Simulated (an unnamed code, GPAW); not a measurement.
## 2H-MoSSe monolayer: dipole along the normal against field, fitted and tested on a withheld row

System: 2H-MoSSe monolayer, 1 Se, 1 Mo and 1 S in the cell. Cell as run: a = 3.251, b = 3.251, c = 21.232 Å, angles 90.0, 90.0, 120.0°, 3 atoms.

Method: unnamed-code plane waves; layer without images along its normal, relaxation of atoms and in-plane cell; induced dipole against applied field (GPAW 26.7.0 and the unnamed code). Settings shared by all rows: cutoff 400 eV. The levels nearest the Fermi level on the mesh lie 1.54 eV apart, so the slab is gapped there: the smearing puts the Fermi level inside the gap, and from either face the ionisation energy is the work function plus 0.79 eV. Both are Kohn-Sham levels on the mesh, and semilocal gaps are too small, so the affinity tends to come out too large and the ionisation energy too small. The layer's cell and atoms come from the relaxation; spin-orbit coupling and temperature are left out.

Results; the value marked ? is withheld:

```
field (V/Å)  dipole along the normal (e·Å)
       -0.2                        -0.0922
       -0.1                        -0.0652
      -0.05                        -0.0517
          0                        -0.0381
       0.05                        -0.0248
        0.1                        -0.0113
        0.2                         0.0157
        0.3                              ?
```

**Question.** Fit the rows given and predict the dipole along the normal at field = 0.3 V/Å.

**Law.** In a weak field the induced dipole is proportional to the field, so the points should lie on a straight line whose intercept is the permanent dipole. In symbols, p = c0 + c1 F, with dipole along the normal in e·Å.

**Fit.** Least squares on 7 rows: the means are -3.9651e-18 for F and -0.0382286 for the value; the sums about the means are Sxx = 0.105 and Sxy = 0.028315. So c1 = Sxy/Sxx = 0.269667 and c0 = -0.0382286 − c1 × (-3.9651e-18) = -0.038229.

```
field (V/Å)  computed       fit  computed − fit
       -0.2   -0.0922  -0.09216        -0.00004
       -0.1   -0.0652  -0.06520         0.00000
      -0.05   -0.0517  -0.05171         0.00001
          0   -0.0381  -0.03823         0.00013
       0.05   -0.0248  -0.02475        -0.00005
        0.1   -0.0113  -0.01126        -0.00004
        0.2    0.0157   0.01570         0.00000
```

The slope, 0.27 e Å²/V, is the response of the cell; times 14.40 eV Å it is a polarisability volume α of 3.88 Å³. Over the cell's area of 9.155 Å², 4πα/A = 5.33 Å, which in a slab model is d (1 − 1/ε).

**Prediction.** At field = 0.3 V/Å the law predicts 0.04267 e·Å. The computed value is 0.0428 e·Å, 0.00013 above the prediction (0.3 % of it). The row lies beyond the fitted rows, so this is an extrapolation. The miss is 2.3 times the rms residual of the fit, 0.00006.

Measured cost of this study's runs, whether or not they are used above (GPAW, whole script, PBE, MoSeS, 3 atoms, k-mesh 12×12, cutoff 400 eV): 8 runs, 15 to 47 s each, on 1 thread of Intel Xeon Platinum 8488C (Sapphire Rapids), shared host.

[Logs are printed without paths, hosts, clocks, repeated set-up lines and the standing remarks that a program may print on its own settings, such as how far it seeks lower states.]

[Hosts, paths, dates, database ids (printed as entryN), source tags and the programs' standing remarks are cut or masked in the printed files.]
